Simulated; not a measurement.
# RbVS3 (model cell, started as cubic perovskite with V in the octahedra): phonon inputs changed, part 2 of 2

Aim: a phonon run on RbVS3 (model cell, started as cubic perovskite with V in the octahedra) at the usual settings, then tests of other inputs against it.

DFT PBEsol, scalar-relativistic, plane waves, PAW; PAW set soft_1.

So far, highest frequency on the path or at a solved wavevector (cm⁻¹): step 3 (response at finite wavevector) 417.

The structure was built from a prototype and need not be the compound's stable phase.

## Step 4: Test: field response on

The change under test: field response on. The response to a static field needs a gap. Against the base run the input also has no q mesh and a cap on SCF iterations.

input.yaml

```yaml
crystal:
  lattice:
    - [4.6426622666, 0.0, 0.0]
    - [0.0, 4.6426622666, 0.0]
    - [0.0, 0.0, 4.6426622666]
  atoms:
    - { symbol: Rb, position: [0.0, 0.0, 0.0] }
    - { symbol: V, position: [0.5, 0.5, 0.5] }
    - { symbol: S, position: [0.5, 0.5, 0.0] }
    - { symbol: S, position: [0.5, 0.0, 0.5] }
    - { symbol: S, position: [0.0, 0.5, 0.5] }
kpoints:
  mp_grid: { grid: [8, 8, 8] }
hamiltonian:
  xc: pbesol
  pseudopotentials: { kind: paw, paw: { folder: soft_1 }, xc_functional: pbe }
scf:
  occupations: { method: methfessel_paxton, width: 0.2 }
  max_iter: 60
output:
  eigenvalues: true
phonons:
  method: dfpt
  dielectric: true
  rigid_motions: translations
```

Launch:

```bash
dft run input.yaml --threads 4 --pin off --max-ram 16384MiB --backend cpu --events-out ev --progress --plain --runs-dir out
```

Numbers of over 12 decimals in the logs are rounded to 6 here.

The log of the run:

```text
Engine: dft, aarch64-unknown-linux-gnu
Pseudopotentials: kind: paw
Pseudopotential: Rb, paw, valence charge 9, recommended cutoff 420 eV (normal), soft_1/Rb.paw
Pseudopotential: V, paw, valence charge 13, recommended cutoff 420 eV (normal), soft_1/V.paw
Pseudopotential: S, paw, valence charge 6, recommended cutoff 420 eV (normal), soft_1/S.paw
Functional definition: PBEsol
  exchange = pbesol_x
  correlation = pbesol_c
Crystal: 5 atoms, lattice volume = 100.069 Å³
Basis set: ecut = 420 eV, 1935 PW (Γ), exchange–correlation on 64×64×64 points (8 copies of the dense FFT grid, shifted against one another)
Bands: 25, of which v1, the nominal top of the filled ones, is band 20 counted from 1 (19 counted from 0)
Symmetry: 48 space group operations
k-points: 170 of 512 (irreducible under 2 space group operations, time reversal used)
Non-local potential: Rb, projectors of the file, l = 0: 3, l = 1: 2, l = 2: 2
Non-local potential: V, projectors of the file, l = 0: 3, l = 1: 2, l = 2: 3, l = 3: 1
Non-local potential: S, projectors of the file, l = 0: 2, l = 1: 2, l = 2: 1
PAW form: soft (Blöchl's): semilocal exchange-correlation on the pseudo side does not see the compensation charge
PAW frozen core: Rb, regenerated for the run's functional, and the local potential with it (the file was generated under x = pbe(κ = 0.804, μ = 0.219515), c = pbe(β = 0.066725))
PAW frozen core: V, regenerated for the run's functional, and the local potential with it (the file was generated under x = pbe(κ = 0.804, μ = 0.219515), c = pbe(β = 0.066725))
PAW frozen core: S, regenerated for the run's functional, and the local potential with it (the file was generated under x = pbe(κ = 0.804, μ = 0.219515), c = pbe(β = 0.066725))
PAW one-centre angular grid: Rb, 110 points (default); XC on 64 Gauss nodes
PAW one-centre angular grid: V, 590 points (default); XC on 64 Gauss nodes
PAW one-centre angular grid: S, 110 points (default); XC on 64 Gauss nodes
Initial density: superposition of atomic densities (chi_scale 0.1, normalization cell, long waves kept (reshape's long-wave potential 0.00 eV rms))
Initial wavefunctions: pseudopotential atomic-orbital guess
Functional: x = pbesol(κ = 0.804, μ = 0.123457), c = pbesol(β = 0.046)
SCF iter   1: F=—  HF=-8761.341367 eV  |F-HF|=—  |Δ(HF+E_count)|=         —  Δρ=3.31e-2  dr2=1.73e0  ethr=3.10e-3  ⟨swp⟩=8.2  Hψ=47647  notcnv=0  defer=18
automatic band count: the SCF goes on with 30 bands, as 25 were too few: the levels above may hold too much charge
preconditioner: auto → Kerker (q_TF=auto, 2.342 Å⁻¹)  [metal: Δε(μ)=0.080 eV  Ē_g=10.390 eV  σ=0.200 eV  W_gap=0.33  n_scr=18 (ndim 8)  ℏωp=20.3 eV  f_vac=0.000  D(μ)=2.51/eV (n_scr^D=18)]
[...]
SCF iter   6: F=—  HF=-8760.825599 eV  |F-HF|=—  |Δ(HF+E_count)|=   7.43e-5  S|Δr|=    0.00e0  Δρ=1.02e-4  dr2=1.58e-5  ethr=1.72e-6  ⟨swp⟩=2.1  Hψ=6959  notcnv=0  defer=183
SCF iter   7: F=—  HF=-8760.825601 eV  |F-HF|=—  |Δ(HF+E_count)|=   1.75e-6  S|Δr|=    0.00e0  Δρ=3.15e-5  dr2=2.56e-6  ethr=3.96e-8  ⟨swp⟩=2.2  Hψ=7628  notcnv=0  defer=183
SCF iter   8: F=—  HF=-8760.825599 eV  |F-HF|=—  |Δ(HF+E_count)|=   1.25e-6  S|Δr|=    0.00e0  Δρ=8.42e-6  dr2=1.38e-7  ethr=6.41e-9  ⟨swp⟩=2.3  Hψ=7762  notcnv=0  defer=250
SCF iter   9: F=—  HF=-8760.825600 eV  |F-HF|=—  |Δ(HF+E_count)|=   4.35e-8  S|Δr|=    0.00e0  Δρ=2.81e-6  dr2=1.14e-8  ethr=3.45e-10  ⟨swp⟩=2.9  Hψ=8273  notcnv=0  defer=250
SCF iter  10: F=—  HF=-8760.825600 eV  |F-HF|=—  |Δ(HF+E_count)|=   6.92e-9  S|Δr|=    0.00e0  Δρ=6.82e-7  dr2=5.29e-10  ethr=2.85e-11  ⟨swp⟩=2.0  Hψ=6935  notcnv=0  defer=250
SCF iter  11: F=-8760.825600 eV  HF=-8760.825600 eV  |F-HF|=7.28e-12  |Δ(HF+E_count)|=  3.46e-10  S|Δr|=    0.00e0  Δρ=1.47e-7  dr2=2.81e-11  ethr=1.00e-12  ⟨swp⟩=15.9  Hψ=32549  notcnv=0
SCF 1 converged in 11 iterations: F = -8760.825600 eV  dr2 = 2.81e-11
[...]
Step failed. What follows is not a result of the run: it is the report of the last solve that finished, which converged after 11 SCF iterations.
Free energy (F): -8760.825600 eV
Harris-Foulkes:  -8760.825600 eV  (|F-HF|=7.28e-12)
Internal energy: -8760.802918 eV  (E = F + TS)
E sigma→0 (E₀):  -8760.819929 eV
Entropy (-TS):   -0.022681 eV (-4.536 meV/atom)
Fermi energy:    7.811124 eV
Step filling:    the computed levels leave a gap of 0.0000 eV = 0.0 smearing widths at the electron count; against every level under it full and every level over it empty, smearing changes F+E_penalty+E_count by -11.874 meV and its σ→0 estimate by -6.203 meV
--- Per-component energies (eV) ---
  E_band       = -282.984231
  E_kinetic    = 794.759310
  E_local      = -2463.805288  (includes V_loc(G=0)·N_el)
  E_nonlocal   = 373.797752
  E_hartree    = 907.805455
  E_xc         = -502.004400
  E_vxc        = -522.795350  (∫ρ·V_xc dr)
  E_paw        = -5448.133345  (= ΣΔE_a)
  E_vpaw       = -280.552439  (= ΣTr[D̂ρ^β])
  E_aug_tail   = 0.001026  (compensation charges beyond the density's cutoff)
  E_ewald      = -2423.682627
  E_core_change = 0.459199  (= ΣΔE_core)
  E_smearing   = -0.022681  (= −TS)
  E_closure    = -0.000000  (closes the sum)
  Σ components = -8760.825600   (vs F -8760.825600, Δ=0.00e0)
--- Band table (eV; the first three rows and the last of 170) ---
  k-point 0: bands = [... 16 lower, 6.6263, 6.9190, 6.9190, 6.9190, 7.7116, 7.7116, 7.7116, 8.2491, ... 6 higher]
  k-point 1: bands = [... 16 lower, 6.4906, 6.9266, 7.0513, 7.1868, 7.1868, 7.9185, 7.9185, 8.2609, ... 6 higher]
  k-point 2: bands = [... 16 lower, 6.2013, 6.2302, 6.9450, 7.2162, 7.2162, 8.2806, 8.4113, 8.4113, ... 6 higher]
  k-point 169: bands = [... 16 lower, 3.8591, 8.1892, 8.1892, 8.1892, 9.0275, 9.0275, 9.0275, 12.8168, ... 6 higher]
End of that report.
Error: Γ-DFPT ε∞ and Z* are undefined for a ground state with partly filled bands, as here, since free carriers in a crystal screen a static homogeneous field. In a gapped crystal the cause is smearing tails, as with the default Fermi–Dirac width of 0.1 eV at gaps under some 2 eV. If the crystal has a gap, set `scf.occupations.method: fixed`, or, in a phonon run without `phonons.dynamical_quadrupoles`, leave `phonons [...]
```

Elapsed: 10 s, on 4 threads of Arm Neoverse V1, shared host; peak memory 0.64 GiB.

The run ended with an error after its SCF cycle had converged; no result of it is taken.

The fault put into the input: a field response asked of a metal.

## Step 5: Test: a typed displacement of 0.08 Å

The change under test: a typed displacement of 0.08 Å. A short step drowns in force noise and a long one picks up anharmonic terms. Against the base run the input also has finite displacements, to which this key belongs, in place of linear response, in the unit cell.

Changes to input.yaml since step 4:

```diff
@@ -18,3 +18,2 @@
   occupations: { method: methfessel_paxton, width: 0.2 }
-  max_iter: 60
 output:
@@ -22,4 +21,4 @@
 phonons:
-  method: dfpt
-  dielectric: true
-  rigid_motions: translations
+  method: fd
+  supercell: [1, 1, 1]
+  amplitude: 0.08
```

The log of the run:

```text
[...]
Crystal: 5 atoms, lattice volume = 100.069 Å³
Basis set: ecut = 420 eV, 1935 PW (Γ), exchange–correlation on 64×64×64 points (8 copies of the dense FFT grid, shifted against one another)
Bands: 25, of which v1, the nominal top of the filled ones, is band 20 counted from 1 (19 counted from 0)
Symmetry: 48 space group operations
k-points: 35 of 512
[...]
SCF iter   1: F=—  HF=-8761.341512 eV  |F-HF|=—  |Δ(HF+E_count)|=         —  Δρ=3.31e-2  dr2=1.73e0  ethr=3.10e-3  ⟨swp⟩=8.6  Hψ=9904  notcnv=0  defer=3
[...]
SCF iter  10: F=-8760.825600 eV  HF=-8760.825600 eV  |F-HF|=1.86e-10  |Δ(HF+E_count)|=   7.33e-9  S|Δr|=    0.00e0  Δρ=6.86e-7  dr2=5.31e-10  ethr=2.50e-12  ⟨swp⟩=12.4  Hψ=5852  notcnv=0
SCF 1 converged in 10 iterations: F = -8760.825600 eV  dr2 = 5.31e-10
[...]
Bands: 30, of which v1, the nominal top of the filled ones, is band 20 counted from 1 (19 counted from 0)
Symmetry: 6 space group operations
k-points: 65 of 512 (time reversal used)
[...]
SCF iter   9: F=-8760.816147 eV  HF=-8760.816147 eV  |F-HF|=4.37e-11  |Δ(HF+E_count)|=  2.55e-11  S|Δr|=    0.00e0  Δρ=1.93e-7  dr2=8.94e-11  ethr=1.00e-12  ⟨swp⟩=5.0  Hψ=6814  notcnv=0
SCF 2 converged in 9 iterations: F = -8760.816147 eV  dr2 = 8.94e-11
[...]
SCF iter  10: F=-8760.827259 eV  HF=-8760.827259 eV  |F-HF|=7.28e-12  |Δ(HF+E_count)|=  6.00e-11  S|Δr|=    0.00e0  Δρ=1.23e-7  dr2=2.28e-11  ethr=1.00e-12  ⟨swp⟩=5.0  Hψ=6440  notcnv=0
SCF 3 converged in 10 iterations: F = -8760.827259 eV  dr2 = 2.28e-11
Symmetry: 2 space group operations
k-points: 150 of 512 (time reversal used)
[...]
SCF iter   9: F=-8760.811021 eV  HF=-8760.811021 eV  |F-HF|=1.09e-11  |Δ(HF+E_count)|=  3.64e-11  S|Δr|=    0.00e0  Δρ=1.37e-7  dr2=3.12e-11  ethr=1.00e-12  ⟨swp⟩=5.0  Hψ=15390  notcnv=0
SCF 4 converged in 9 iterations: F = -8760.811021 eV  dr2 = 3.12e-11
the harmonic batch is solved at displacements of 0.04 Å and a dr2 threshold of 1.0e-9 eV too, to whose constants those of the typed 0.08 Å and 1.0e-9 eV are held (scf.occupations.method, Limitations)
SCF iter   1: F=—  HF=-8761.341512 eV  |F-HF|=—  |Δ(HF+E_count)|=         —  Δρ=3.31e-2  dr2=1.73e0  ethr=3.10e-3  ⟨swp⟩=8.6  Hψ=5636  notcnv=0  defer=3
[...]
SCF iter  10: F=-8760.825600 eV  HF=-8760.825600 eV  |F-HF|=1.86e-10  |Δ(HF+E_count)|=   7.33e-9  S|Δr|=    0.00e0  Δρ=6.86e-7  dr2=5.31e-10  ethr=2.50e-12  ⟨swp⟩=12.4  Hψ=5852  notcnv=0
SCF 5 converged in 10 iterations: F = -8760.825600 eV  dr2 = 5.31e-10
[...]
SCF iter   8: F=-8760.823245 eV  HF=-8760.823245 eV  |F-HF|=2.36e-11  |Δ(HF+E_count)|=  4.67e-10  S|Δr|=    0.00e0  Δρ=2.17e-7  dr2=7.87e-11  ethr=1.00e-12  ⟨swp⟩=5.1  Hψ=7065  notcnv=0
SCF 6 converged in 8 iterations: F = -8760.823245 eV  dr2 = 7.87e-11
[...]
SCF iter   9: F=-8760.825924 eV  HF=-8760.825924 eV  |F-HF|=4.00e-11  |Δ(HF+E_count)|=  2.66e-10  S|Δr|=    0.00e0  Δρ=2.46e-7  dr2=7.40e-11  ethr=1.00e-12  ⟨swp⟩=5.5  Hψ=7230  notcnv=0
SCF 7 converged in 9 iterations: F = -8760.825924 eV  dr2 = 7.40e-11
[...]
SCF iter   8: F=-8760.821944 eV  HF=-8760.821944 eV  |F-HF|=1.09e-11  |Δ(HF+E_count)|=  8.91e-11  S|Δr|=    0.00e0  Δρ=1.41e-7  dr2=3.52e-11  ethr=1.00e-12  ⟨swp⟩=5.1  Hψ=15599  notcnv=0
SCF 8 converged in 8 iterations: F = -8760.821944 eV  dr2 = 3.52e-11
WARN: the harmonic batch is taken at displacements of 0.04 Å and a dr2 threshold of 1.0e-9 eV from here on, in place of the typed 0.08 Å and 1.0e-9 eV, a step that its levels, its solves or its constants may not bear out (scf.occupations.method, Limitations); of what is allowed (1 % of a squared frequency or a pattern's product, and what the solves leave) the two part by 16.36
[...]
SCF 9 converged in 10 iterations: F = -8760.825600 eV  dr2 = 5.31e-10
[...]
SCF 10 converged in 8 iterations: F = -8760.825011 eV  dr2 = 1.40e-11
[...]
SCF 11 converged in 9 iterations: F = -8760.825674 eV  dr2 = 6.82e-12
[...]
SCF 12 converged in 8 iterations: F = -8760.824685 eV  dr2 = 7.31e-12
the harmonic batch is taken at displacements of 0.02 Å and a dr2 threshold of 1.0e-9 eV from here on, in place of 0.04 Å and 1.0e-9 eV, a step that its levels, its solves or its constants may not bear out (scf.occupations.method, Limitations); of what is allowed (1 % of a squared frequency or a pattern's product, and what the solves leave) the two part by 4.87
[...]
SCF iter   1: F=—  HF=-8761.341512 eV  |F-HF|=—  |Δ(HF+E_count)|=         —  Δρ=3.31e-2  dr2=1.73e0  ethr=3.10e-3  ⟨swp⟩=8.6  Hψ=5636  notcnv=0  defer=3
[...]
SCF iter  10: F=-8760.825600 eV  HF=-8760.825600 eV  |F-HF|=1.86e-10  |Δ(HF+E_count)|=   7.33e-9  S|Δr|=    0.00e0  Δρ=6.86e-7  dr2=5.31e-10  ethr=2.50e-12  ⟨swp⟩=12.4  Hψ=5852  notcnv=0
SCF 13 converged in 10 iterations: F = -8760.825600 eV  dr2 = 5.31e-10
[...]
SCF iter   7: F=-8760.825453 eV  HF=-8760.825453 eV  |F-HF|=9.09e-12  |Δ(HF+E_count)|=  1.31e-10  S|Δr|=    0.00e0  Δρ=2.73e-7  dr2=4.12e-11  ethr=1.00e-12  ⟨swp⟩=5.7  Hψ=7231  notcnv=0
SCF 14 converged in 7 iterations: F = -8760.825453 eV  dr2 = 4.12e-11
[...]
SCF iter   8: F=-8760.825618 eV  HF=-8760.825618 eV  |F-HF|=7.28e-12  |Δ(HF+E_count)|=  7.82e-11  S|Δr|=    0.00e0  Δρ=1.38e-7  dr2=3.14e-11  ethr=1.00e-12  ⟨swp⟩=5.0  Hψ=6783  notcnv=0
SCF 15 converged in 8 iterations: F = -8760.825618 eV  dr2 = 3.14e-11
[...]
SCF iter   7: F=-8760.825371 eV  HF=-8760.825371 eV  |F-HF|=2.55e-11  |Δ(HF+E_count)|=  2.00e-11  S|Δr|=    0.00e0  Δρ=1.46e-7  dr2=4.74e-11  ethr=1.00e-12  ⟨swp⟩=5.0  Hψ=15512  notcnv=0
SCF 16 converged in 7 iterations: F = -8760.825371 eV  dr2 = 4.74e-11
[...]
SCF iter   1: F=—  HF=-8761.341512 eV  |F-HF|=—  |Δ(HF+E_count)|=         —  Δρ=3.31e-2  dr2=1.73e0  ethr=3.10e-3  ⟨swp⟩=8.6  Hψ=5636  notcnv=0  defer=3
[...]
SCF iter  11: F=-8760.825600 eV  HF=-8760.825600 eV  |F-HF|=3.64e-12  |Δ(HF+E_count)|=  3.42e-10  S|Δr|=    0.00e0  Δρ=1.48e-7  dr2=2.76e-11  ethr=1.00e-12  ⟨swp⟩=13.5  Hψ=5121  notcnv=0
SCF 17 converged in 11 iterations: F = -8760.825600 eV  dr2 = 2.76e-11
[...]
SCF iter   7: F=-8760.825563 eV  HF=-8760.825563 eV  |F-HF|=5.46e-12  |Δ(HF+E_count)|=  5.46e-11  S|Δr|=    0.00e0  Δρ=1.19e-7  dr2=8.03e-12  ethr=1.00e-12  ⟨swp⟩=5.0  Hψ=6644  notcnv=0
SCF 18 converged in 7 iterations: F = -8760.825563 eV  dr2 = 8.03e-12
[...]
SCF iter   8: F=-8760.825604 eV  HF=-8760.825604 eV  |F-HF|=0.00e0  |Δ(HF+E_count)|=  2.00e-11  S|Δr|=    0.00e0  Δρ=6.14e-8  dr2=5.29e-12  ethr=1.00e-12  ⟨swp⟩=4.9  Hψ=6222  notcnv=0
SCF 19 converged in 8 iterations: F = -8760.825604 eV  dr2 = 5.29e-12
[...]
SCF iter   7: F=-8760.825542 eV  HF=-8760.825542 eV  |F-HF|=5.46e-12  |Δ(HF+E_count)|=  1.82e-12  S|Δr|=    0.00e0  Δρ=6.83e-8  dr2=1.01e-11  ethr=1.00e-12  ⟨swp⟩=4.7  Hψ=14058  notcnv=0
SCF 20 converged in 7 iterations: F = -8760.825542 eV  dr2 = 1.01e-11
[...]
SCF converged after 11 iterations
[...]
Free energy (F): -8760.825600 eV
[...]
Internal energy: -8760.802918 eV  (E = F + TS)
E sigma→0 (E₀):  -8760.819929 eV
Entropy (-TS):   -0.022681 eV (-4.536 meV/atom)
Fermi energy:    7.811124 eV
[...]
--- Band table (eV; the first three rows and the last of 35) ---
  k-point 0: bands = [... 16 lower, 6.6263, 6.9190, 6.9190, 6.9190, 7.7116, 7.7116, 7.7116, 8.2491, ... 6 higher]
  k-point 1: bands = [... 16 lower, 6.4906, 6.9266, 7.0513, 7.1868, 7.1868, 7.9185, 7.9185, 8.2609, ... 6 higher]
  k-point 2: bands = [... 16 lower, 6.2013, 6.2302, 6.9450, 7.2162, 7.2162, 8.2806, 8.4113, 8.4113, ... 6 higher]
  k-point 34: bands = [... 16 lower, 3.8591, 8.1892, 8.1892, 8.1892, 9.0275, 9.0275, 9.0275, 12.8168, ... 6 higher]
--- Phonons: 3 displaced members + reference (amplitude 0.005 Å, Σ member SCF iterations 22) ---
  symmetry images taken by strict's conditions (phonons.symmetry_images: auto; settled by no image being taken that strict refuses)
  ASR residual: 8.746e-4 → 0.000e0 eV/Å²; symmetrization residual: 9.739e-4 eV/Å²
  largest component of a force at the reference: 8.6e-29 eV/Å
  ASR residual per site (eV/Å²): 3.77e-4 8.75e-4 4.02e-4 4.02e-4 4.02e-4
[...]
```

Elapsed: 1.7 min, on 4 threads; peak memory 0.57 GiB.

This step gave:

```yaml
sum_rule_residual_before_enforcement: 8.75e-4 eV/Å²
lowest_optical_zone_centre_mode: -76.43 cm⁻¹
```

Patterns of degenerate modes are one choice out of their space. The modes at Γ (shares of kinetic energy by element, %) (negative means imaginary):

```tsv
mode	frequency (cm⁻¹)	symmetry	Rb %	V %	S %
1	-76.4	T1u	4	74	21
2	-76.4	T1u	4	74	21
3	-76.4	T1u	4	74	21
4	0.0	acoustic	37	22	41
5	0.0	acoustic	37	22	41
6	0.0	acoustic	37	22	41
7	126.3	T1u	59	2	40
8	126.3	T1u	59	2	40
9	126.3	T1u	59	2	40
10	147.8	T2u	0	0	100
11	147.8	T2u	0	0	100
12	147.8	T2u	0	0	100
13	303.1	T1u	0	2	97
14	303.1	T1u	0	2	97
15	303.1	T1u	0	2	97
```

With finite displacements and a typed displacement of 0.08 Å in place of linear response, the modes at Γ move by less than 0.1 cm⁻¹. The program judged the typed step too long and went on with 0.005 Å, as its log says.

## Step 6: Results

| Quantity | Value |
| --- | --- |
| highest optical mode at the zone centre (no LO-TO term), base | 303 cm⁻¹ |
| lowest optical zone-centre mode, base | -76.4 cm⁻¹ |
| highest optical mode at the zone centre (no LO-TO term), a typed displacement of 0.08 Å | 303 cm⁻¹ |
| lowest optical zone-centre mode, a typed displacement of 0.08 Å | -76.4 cm⁻¹ |

In words: With field response on the run ended with an error: a field response asked of a metal. With finite displacements and a typed displacement of 0.08 Å in place of linear response, the modes at Γ move by less than 0.1 cm⁻¹. The program judged the typed step too long and went on with 0.005 Å, as its log says. The base run itself has imaginary modes: it ran to its end, but the structure is not a minimum. With no gap, or one that is small against the smearing, the frequencies hang on the k mesh and the smearing, most of all near Kohn anomalies. The phonon runs are without spin polarisation, although V often carries a moment. The PAW files were made for PBE and serve the other functionals too. A phonon run warned that its eigensolver left some bands unconverged in a pass. The starting cell was built on a prototype and not taken from a measurement, so the phase need not exist. These are harmonic frequencies at zero temperature: anharmonic shifts, linewidths and thermal expansion are left out.

[Logs are printed without paths, hosts, clocks, repeated set-up lines and the standing remarks that a program may print on its own settings, such as how far it seeks lower states.]

[Hosts, paths, dates, database ids (printed as entryN), source tags and the programs' standing remarks are cut or masked in the printed files.]
